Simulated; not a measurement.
## C(111) slab, H on the bottom face (144 atoms): cheaper and dearer calculations compared

The cell holds 144 atoms: 128 C and 16 H. Its edges and angles: a = 10.089 Å, b = 10.089 Å, c = 17.783 Å, α = 90.0°, β = 90.0°, γ = 120.0°. It derives from C (diamond-structure). diamond-structure C (a = 3.567 A), (111) slab of 8 atomic planes, 4 x 4 surface cells, H on the broken bonds of the bottom face, 10 A of vacuum; displaced by a Gaussian of 0.02 A. Regions: slab, 128 atoms (128 C); hydrogen, 16 atoms (16 H). Vacuum lies along c.

| Property | Result |
| --- | --- |
| method | Kohn-Sham DFT, PBE+D3(BJ), PAW (set soft_2), plane waves (and 4 further levels or steps) |
| program | unnamed code |
| settings of one run | cutoff 420 eV, 2×2×1 k-mesh, Fermi-Dirac occupations, smearing width 0.025 eV, threads 4, repeats 1×1×1 |
| cost | 7 runs, 18 min in all on 4 threads of Arm Neoverse V2, shared host (the runs of this entry) |
| notes | The program’s warnings: slots ram shed and xc potential rough in thin density. 41 levels are partly filled, by over 2 % (on the run’s k-points): no clear gap opens at this level. Levels of broken or missing bonds inside a gap of the host would look the same. The geometry was built by rule, was displaced at random and isn’t relaxed at this level: its force components are 1.5 eV/Å r.m.s. Beside vacuum, support functions can miss their usual error bounds without a warning. The main run has no spin polarisation, so any moments at edges, vacancies or dangling bonds can’t form in it. |
| free energy per atom | -224.5855 eV/atom |
| r.m.s. force component | 1.535 eV/Å |
| wall time of the 7 DFT runs | 18 min |

No finished run tests a higher cutoff or a denser k-mesh on its own, so convergence there is open, and in a cell without a clear gap sampling can be the largest error. Of the numerical variants, support functions medium (0.16 %) and support functions low (0.17 %) stay within 1 % of the reference; Γ point alone (3.7 %) and cutoff 250 eV (9.4 %) lie over 1 %. Among the changes of functional, dispersion, potentials or spin set against this reference, rPW86 exchange with PBE correlation+rVV10 moves the forces most, by 75 meV/Å r.m.s. (4.9 %).

[Hosts, paths, dates, database ids (printed as entryN), source tags and the programs' standing remarks are cut or masked in the printed files.]
